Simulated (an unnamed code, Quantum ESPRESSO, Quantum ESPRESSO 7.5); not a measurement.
# Y2NS2 MXene, 1 layer: simulated STM images

Wanted: constant-height and constant-current maps of Y2NS2 MXene, 1 layer.

Calculated with Quantum ESPRESSO 7.5; plane-wave DFT, PBEsol, GBRV ultrasoft pseudopotentials (geometry and cross-check by the unnamed code with PAW datasets; geometry under PBE).

This is a report of a sequence of runs, with most program output left out.

## (1) The structure

The cell holds 5 atoms: 2 S, 2 Y and 1 N. Its edges and angles: a = 3.406 Å, b = 3.406 Å, c = 22.561 Å, α = 90.0°, β = 90.0°, γ = 120.0°. It derives from Y2NS2. Vacuum lies along c.

## (2) Geometry from the unnamed code

A relaxation in the unnamed code fixes the structure of this slab for the runs on it.

File input.yaml:

```yaml
crystal:
  lattice:
    - [3.40626, 0.0, 0.0]
    - [-1.70313, 2.9499076919, 0.0]
    - [0.0, 0.0, 22.561055427]
  atoms:
    - { symbol: S, position: [0.3333333333, 0.6666666667, 0.3545933401] }
    - { symbol: "Y", position: [0.6666666667, 0.3333333333, 0.4404274569], spin: 1.0 }
    - { symbol: "N", position: [0.0, 0.0, 0.5] }
    - { symbol: "Y", position: [0.3333333333, 0.6666666667, 0.5595725431], spin: 1.0 }
    - { symbol: S, position: [0.6666666667, 0.3333333333, 0.6454066599] }
magnetization:
  spin_polarized: true
kpoints:
  mp_grid: { grid: [12, 12, 1] }
hamiltonian:
  xc: pbe
scf:
  occupations: { method: fermi_dirac, width: 0.05 }
  convergence: { dr2_threshold: 1.0e-08 }
relax:
  f_tol: 0.02
output:
  write_potential: true
  write_density: true
  volumetric_format: npy
```

Command:

```bash
$ dft run input.yaml --threads 4 --pin off --max-ram 8192MiB --backend cpu --events-out ev --progress --plain --runs-dir out
```

Elapsed: 26 s, on 4 threads of Arm Neoverse V2, shared host; peak memory 0.73 GiB; 89 s of CPU time.

The steps of the relaxation:

| step | energy less that of the first step (eV) | largest force component (eV/Å) |
| --- | --- | --- |
| 1 | 0.0000 | 2.0922 |
| 2 | -0.0177 | 1.8518 |
| 3 | -0.2243 | 0.1740 |
| 4 | -0.2282 | 0.0869 |
| 5 | -0.2291 | 0.0095 |

Forces are held to the 12 operations that the run works with; a distortion that breaks them can't arise in this run.

The atoms that moved most (Å):

| atom | dx | dy | dz | length |
| --- | --- | --- | --- | --- |
| Y2 | 0.000 | 0.000 | -0.087 | 0.087 |
| Y4 | 0.000 | 0.000 | 0.087 | 0.087 |
| S5 | 0.000 | 0.000 | -0.041 | 0.041 |
| S1 | 0.000 | 0.000 | 0.041 | 0.041 |

Final coordinates:

```cif
data_structure
_symmetry_space_group_name_H-M 'P 1'
_symmetry_Int_Tables_number 1
_cell_length_a 3.4063
_cell_length_b 3.4063
_cell_length_c 22.5611
_cell_angle_alpha 90.000
_cell_angle_beta 90.000
_cell_angle_gamma 120.000
_cell_volume 226.70
loop_
_atom_site_label
_atom_site_type_symbol
_atom_site_fract_x
_atom_site_fract_y
_atom_site_fract_z
_atom_site_occupancy
S1 S 0.33333 0.66667 0.35643 1
Y2 Y 0.66667 0.33333 0.43655 1
N3 N 0.00000 0.00000 0.50000 1
Y4 Y 0.33333 0.66667 0.56345 1
S5 S 0.66667 0.33333 0.64357 1
```

The relaxation lowers the energy by 46 meV an atom.

Read from the output:

* free energy: -9891.6767 eV
* energy at zero smearing: -9891.6645 eV
* smearing term TS: 0.02446 eV
* Fermi energy: -0.3680 eV
* symmetry operations: 12

## (3) Ground state

Both faces are alike, so no dipole correction is needed.

Level of this step: plane-wave DFT, PBEsol, GBRV ultrasoft pseudopotentials (Quantum ESPRESSO 7.5).

File scf.in:

```
&control
  prefix = 'scf'
  outdir = './out'
  pseudo_dir = './pseudo'
  calculation = 'scf'
  tprnfor = .true.
/
&system
  ibrav = 0
  nat = 5
  ntyp = 3
  ecutwfc = 40
  ecutrho = 200
  occupations = 'smearing'
  smearing = 'gaussian'
  degauss = 0.01
  nspin = 2
  starting_magnetization(2) = 0.17
/
&electrons
  conv_thr = 1e-07
  mixing_beta = 0.4
  electron_maxstep = 120
  mixing_mode = 'local-TF'
/
ATOMIC_SPECIES
  S   32.0600  s_pbesol_v1.4.uspp.F.UPF
  Y   88.9058  y_pbesol_v1.4.uspp.F.UPF
  N   14.0070  n_pbesol_v1.2.uspp.F.UPF
CELL_PARAMETERS angstrom
  3.40626000000301 0.00000000000000 0.00000000000000
  -1.70313000000151 2.94990769189739 0.00000000000000
  0.00000000000000 0.00000000000000 22.56105542700000
ATOMIC_POSITIONS crystal
  S   0.333333333333 0.666666666667 0.356431385709
  Y   0.666666666667 0.333333333333 0.436550006921
  N   -0.000000000000 -0.000000000000 0.500000000000
  Y   0.333333333333 0.666666666667 0.563449993079
  S   0.666666666667 0.333333333333 0.643568614291
K_POINTS automatic
  12 12 1 0 0 0
```

Command:

```bash
$ OMP_NUM_THREADS=1 mpirun -n 4 pw.x -nk 4 -in scf.in > scf.out
```

This step gave:

| Item | Value |
| --- | --- |
| free energy | -3454.7079 eV |
| energy at zero smearing | -3454.6941 eV |
| Fermi energy | -0.3557 eV |

## (4) Electrostatic potential

The electrostatic potential (plot_num = 11) is written and averaged over planes.

File pot.in:

```
&inputpp
  prefix = 'scf'
  outdir = './out'
  filplot = 'pot.dat'
  plot_num = 11
/
```

Command:

```bash
$ OMP_NUM_THREADS=1 mpirun -n 4 pp.x -in pot.in > pot.out
```

Read from the output:

* work function of the upper face: 6.848 eV
* slope of the potential above: 2.86e-6 eV/Å
* upper vacuum line continued to the top atoms, over the Fermi level: 6.848 eV
* work function of the lower face: 6.848 eV
* slope of the potential below: -3.30e-6 eV/Å
* lower vacuum line continued to the bottom atoms, over the Fermi level: 6.848 eV

The potential energy, planar mean oscillates, so the rows of the table below give means over windows of 2 Å about each position, cut where the curve ends. Its maxima inside the range that stand out by 2 % of the span (Å: eV): 8.8: -1.91, 10.8: -3.22, 11.8: -3.22, 13.7: -1.91. Its minima: 8.1: -9.91, 9.9: -22.1, 11.3: -6.93, 12.7: -22.1, 14.5: -9.91.

Electrostatic potential energy of an electron; zero at the Fermi level. The potential energy, planar mean by z; means over each step:

| z (Å) | potential energy, planar mean (eV) |
| --- | --- |
| 1.00 | 6.85 |
| 3.00 | 6.85 |
| 5.00 | 6.84 |
| 7.00 | 2.40 |
| 9.00 | -10.0 |
| 11.00 | -7.19 |
| 13.00 | -11.6 |
| 15.00 | -1.68 |
| 17.00 | 6.79 |
| 19.00 | 6.85 |
| 21.00 | 6.85 |

The vacuum is flat to 0.1 meV/Å, so its level is well defined. Inside the slab the curve depends on the local part of the pseudopotentials; only the vacuum level has a meaning of its own.

## (5) Denser mesh at fixed density

An energy window needs more k-points and empty bands than the ground state, and tightly converged tails in the vacuum.

nscf.in, as its differences from the input of step 3:

```diff
@@ -1,7 +1,6 @@
 &control
-  prefix = 'scf'
+  prefix = 'nscf'
   outdir = './out'
   pseudo_dir = './pseudo'
-  calculation = 'scf'
-  tprnfor = .true.
+  calculation = 'nscf'
 /
@@ -16,2 +15,3 @@
   degauss = 0.01
+  nbnd = 28
   nspin = 2
@@ -20,3 +20,3 @@
 &electrons
-  conv_thr = 1e-07
+  conv_thr = 1e-09
   mixing_beta = 0.4
@@ -24,2 +24,3 @@
   mixing_mode = 'local-TF'
+  diago_full_acc = .true.
 /
@@ -40,2 +41,2 @@
 K_POINTS automatic
-  12 12 1 0 0 0
+  24 24 1 0 0 0
```

Command:

```bash
$ cp -r out/scf.save out/nscf.save
$ cp out/scf.xml out/nscf.xml
$ OMP_NUM_THREADS=1 mpirun -n 4 pw.x -nk 1 -in nscf.in > nscf.out
```

Numbers from this step:

```
Fermi energy : -0.3682 eV
```

## (6) Image for the window -1 to 0 eV

plot_num = 10 sums |ψ|² between emin and emax. In the Tersoff-Hamann picture the current is taken as proportional to this sum, best at low bias; filled states show at negative sample bias.

File ildos0.in:

```
&inputpp
  prefix = 'nscf'
  outdir = './out'
  filplot = 'ildos0.dat'
  plot_num = 10
  emin = -1.3682
  emax = -0.3682
/
```

Command:

```bash
$ OMP_NUM_THREADS=1 mpirun -n 4 pp.x -in ildos0.in > ildos0.out
```

Read from the output:

* corrugation, -1 to 0 eV, current set at 2.5 Å: 0.8356 Å
* corrugation, -1 to 0 eV, current set at 3.5 Å: 0.5553 Å
* decay constant κ of the states from -1 to 0 eV (the density falls as exp(−2κz)): 1.583 Å⁻¹

Window -1 to 0 eV. The planar mean of the window's density by height over the top atom:

| height over the top atom (Å) | planar mean of the window's density (e/Å³) |
| --- | --- |
| 1.50 | 0.00373 |
| 1.70 | 0.00190 |
| 1.90 | 9.7e-4 |
| 2.10 | 4.9e-4 |
| 2.30 | 2.5e-4 |
| 2.50 | 1.3e-4 |
| 2.70 | 6.9e-5 |
| 2.90 | 3.6e-5 |
| 3.10 | 1.9e-5 |
| 3.30 | 1.0e-5 |
| 3.50 | 5.4e-6 |
| 3.70 | 2.9e-6 |
| 3.90 | 1.6e-6 |
| 4.10 | 8.4e-7 |
| 4.30 | 4.5e-7 |
| 4.50 | 2.4e-7 |
| 4.70 | 1.3e-7 |
| 4.90 | 8.2e-8 |

Density over a1 and a2. Window -1 to 0 eV about the Fermi level; constant height, 2.5 Å over the top atom.

Ten even steps from '0' (0.33 × 1e-4 e/Å³) to '9' (3.36 × 1e-4 e/Å³), each cell a mean:
```
000001112222233332222111100000
000011111112222222111111000000
000111111111111111111111100000
111111000000000000011111111111
111111000000000000011111122221
221110000000000000111222222222
222110000000000011122333333333
322110000000000112233444444443
332110000000011223344555655544
432110000000112234556667766554
432110000001123345667777777654
432110000112234566788888887654
332110001122345677899999887654
322111111223456778999999877654
221111111234456789999998876543
211111112234567889999998765443
111111112344567889999887654432
110001122345567788888776543321
100001122344566777777655433211
000011122344556666665543322110
000011122334445555544332211100
000011122233344444333222111000
```
Columns: a1 from 0 to 0.967; rows upwards: a2 from 0 to 0.967.

Tip height over the top atom over a1 and a2. Window -1 to 0 eV about the Fermi level; constant current, set by the mean density at 2.5 Å.

Ten even steps from '0' (1.95 Å) to '9' (2.77 Å), each cell a mean:
```
112234445566666666665544332211
222333444555555555554443322222
333333344444444444443333333333
444333333333333333333334444444
544433322222222223334445555555
555443221100011233445556666666
665543211000012334556667777766
665543210000123445667777777777
766543210011234566777888888877
766543211123445677788888888887
766543222234556778889999998887
766543323345667888999999999887
765543333456678889999999999887
665443334566788899999999998887
655433345667788999999999998877
654333445677889999999999988776
543333456677889999999999887766
433334456678889999999988877655
322234456677888999998888776554
222234456677888888888877665443
111234456677778888777766554322
111234455667777777776665443221
```
Columns: a1 from 0 to 0.967; rows upwards: a2 from 0 to 0.967.

Density over a1 and a2. Window -1 to 0 eV about the Fermi level; constant height, 3.5 Å over the top atom.

Values in units of 1e-5 e/Å³, 12 rows by 16 columns, each cell a mean:
```
0.4 0.4 0.4 0.4 0.5 0.5 0.5 0.5 0.5 0.5 0.5 0.5 0.4 0.4 0.4 0.4
0.4 0.4 0.4 0.4 0.4 0.4 0.4 0.4 0.4 0.4 0.4 0.4 0.4 0.4 0.4 0.4
0.4 0.4 0.4 0.3 0.3 0.3 0.3 0.3 0.3 0.4 0.4 0.4 0.5 0.5 0.5 0.5
0.5 0.5 0.4 0.3 0.3 0.3 0.3 0.3 0.4 0.4 0.5 0.5 0.6 0.6 0.6 0.6
0.5 0.5 0.4 0.3 0.3 0.3 0.3 0.4 0.5 0.5 0.6 0.7 0.7 0.7 0.7 0.6
0.5 0.5 0.4 0.3 0.3 0.3 0.4 0.5 0.6 0.7 0.8 0.9 0.9 0.8 0.8 0.7
0.5 0.5 0.4 0.3 0.3 0.4 0.5 0.6 0.8 0.9 0.9 0.9 1.0 0.9 0.8 0.7
0.5 0.4 0.4 0.4 0.4 0.5 0.6 0.7 0.8 1.0 1.0 1.0 1.0 0.9 0.8 0.6
0.5 0.4 0.4 0.4 0.5 0.6 0.7 0.8 0.9 1.0 1.0 1.0 0.9 0.8 0.7 0.6
0.4 0.3 0.4 0.4 0.5 0.6 0.8 0.8 0.9 0.9 0.9 0.9 0.8 0.7 0.5 0.5
0.4 0.4 0.4 0.5 0.5 0.6 0.7 0.8 0.8 0.8 0.8 0.7 0.6 0.5 0.5 0.4
0.4 0.4 0.4 0.4 0.5 0.6 0.6 0.6 0.6 0.6 0.6 0.5 0.5 0.4 0.4 0.4
```
Columns: a1 from 0 to 0.967; rows upwards: a2 from 0 to 0.967.

Tip height over the top atom over a1 and a2. Window -1 to 0 eV about the Fermi level; constant current, set by the mean density at 3.5 Å.

Ten even steps from '_' (3.22 Å) to '@' (3.72 Å), each cell a mean:
```
..--::::::--==--++========++++++++========++--==----::::--..
::::::==------==--==--==========++--==----==--------::::--::
==::--==::------==------::++::------==------::==----==------
==--------==::::::::..::::::....::::..--==----------==----==
==--++----::::--................----..----==--==++==========
======--==::::....::______....__::::==--==++==++++++++++++++
**====----::........____........::--====++++++**++********++
**======--..::____________::..::==--==++**++******##++##**++
**==++----..::____::__..::::::--++==****############**####**
**++++--==..::........::::====++++******##%%%%%%##%%####****
++++++----......__....----==++++****%%##%%##%%@@##@@##%%**##
++++====--::::--::::--==++++++##**##%%%%%%%%@@##%%%%%%##**##
**====----::::::------==++****%%####%%@@%%@@@@%%@@##%%%%****
**====------::----====******##%%%%%%@@%%@@@@%%@@@@%%%%##****
**====----==----====****######%%##%%%%@@@@@@%%%%##@@######++
==--==--::--==--==++******%%%%%%%%@@%%%%%%@@@@%%##%%####**++
====--==----======**##**####@@%%##%%@@@@%%##%%@@####**##**++
==----==::--==++++++**######%%%%%%%%%%@@%%%%%%######++++++==
==::::::====--++++********%%##%%%%##%%%%##%%##********++====
::::::::------++++++##**##**##%%####%%######**##++++++==----
::::::--------++++++++**##****####******##++**++++====----::
::..::::==========++********++++********##++======--++::::..
```
Columns: a1 from 0 to 0.967; rows upwards: a2 from 0 to 0.967.

Density of the states in the window in the ca plane at fractional y = 0.333, with atoms of Y and S within 0.2 Å of it.

Ten steps, logarithmic in the rise over the least value, from '0' (0.00 Å⁻³) to '9' (0.25 Å⁻³), each cell a mean:
```
00000000000124566654343222222467999753100000
00000000000012455544555322112468999864200000
00000000000001234435555321112467899874200000
00000000000012344445555321112468899874200000
00000000000023566654454322212468999863100000
00000000000134677764332232222357887642100000
00000000000135788764322333333345665421000000
00000000000135788764322333333345554321000000
00000000000135678764222333222356776532000000
```
Columns run along c (16.0 Å, from fractional 0.11 to 0.82 of the cell), rows up along a (3.4 Å). Atoms in or near the plane, at fractional coordinates: Y at (0.44, 0.67), S at (0.64, 0.67).

Shared out to the nearest atoms, the density of the states in the window has 79 % on S; its largest share on one atom is 39 % (S1), and it takes 3 of the 5 atoms to pass 80 %.

## (7) Image for the window 0 to 1 eV

File ildos1.in:

```
&inputpp
  prefix = 'nscf'
  outdir = './out'
  filplot = 'ildos1.dat'
  plot_num = 10
  emin = -0.3682
  emax = 0.6318
/
```

Command:

```bash
$ OMP_NUM_THREADS=1 mpirun -n 4 pp.x -in ildos1.in > ildos1.out
```

Read from the output:

```
corrugation, 0 to 1 eV, current set at 2.5 Å                                   : 0.9611 Å
decay constant κ of the states from 0 to 1 eV (the density falls as exp(−2κz)) : 1.521 Å⁻¹
```

Window 0 to 1 eV. Table of planar mean of the window's density by height over the top atom:

| height over the top atom (Å) | planar mean of the window's density (e/Å³) |
| --- | --- |
| 1.50 | 5.7e-4 |
| 1.70 | 2.8e-4 |
| 1.90 | 1.4e-4 |
| 2.10 | 7.0e-5 |
| 2.30 | 3.6e-5 |
| 2.50 | 1.9e-5 |
| 2.70 | 1.0e-5 |
| 2.90 | 5.4e-6 |
| 3.10 | 3.0e-6 |
| 3.30 | 1.6e-6 |
| 3.50 | 8.9e-7 |
| 3.70 | 4.7e-7 |
| 3.90 | 2.4e-7 |
| 4.10 | 1.4e-7 |
| 4.30 | 1.0e-7 |
| 4.50 | 7.4e-8 |
| 4.70 | 4.4e-8 |
| 4.90 | 7.8e-9 |

Density over a1 and a2. Window 0 to 1 eV about the Fermi level; constant height, 2.5 Å over the top atom.

Ten even steps from '0' (0.32 × 1e-5 e/Å³) to '9' (3.98 × 1e-5 e/Å³), each cell a mean:
```
222222223334444443433322222222
222222222223333332222222222222
222222222222222222222222222222
322221111111111111112222233223
332221111000000011112223333333
332221100000000011222334444444
433221000000000112233445555544
443221000000001123345556666655
443211000000012234556677777665
543211000000123345677788877765
543211000011234456778888888766
543221111122345677889999888766
543211111223456778999999988765
443221122334567888999999988765
432222223345677899999999887665
332222223456678899999999877654
322222234456788899999988776544
322222334556778888988887765443
222222334556777888888776654433
222222334556677777776665543322
222222334455666666665544433222
222222333444555555554433332222
```
Columns: a1 from 0 to 0.967; rows upwards: a2 from 0 to 0.967.

Tip height over the top atom over a1 and a2. Window 0 to 1 eV about the Fermi level; constant current, set by the mean density at 2.5 Å.

Ten even steps from '0' (1.78 Å) to '9' (2.72 Å), each cell a mean:
```
555556666777777777776666655555
555555566666666666666655555555
655555555555555555555555556666
666555444444444444455556666666
666554433332233334455666777777
766654432111112344566677777777
776654321000123455667778888887
776654321000234566778888888888
877654321012345677888899999888
877654322234566778889999999988
877654332345667888999999999988
877654434456778899999999999988
876654445567788999999999999988
776655555677889999999999999988
776555566778899999999999999888
766555567788899999999999999887
666555667788999999999999998877
665556677888999999999999988777
655566677888999999999998888776
555566677888889999998888877666
555566677788888888888877776655
555566677778888888887777666555
```
Columns: a1 from 0 to 0.967; rows upwards: a2 from 0 to 0.967.

(Part 1 of 2 ends here.)

[Logs are printed without paths, hosts, clocks, repeated set-up lines and the standing remarks that a program may print on its own settings, such as how far it seeks lower states.]

[Hosts, paths, dates, database ids (printed as entryN), source tags and the programs' standing remarks are cut or masked in the printed files.]

[Maps of the electrostatic potential energy from the unnamed code leave out the sawtooth potential of an applied field or a dipole correction, so their vacuum need not be flat; planar profiles and work functions include it.]
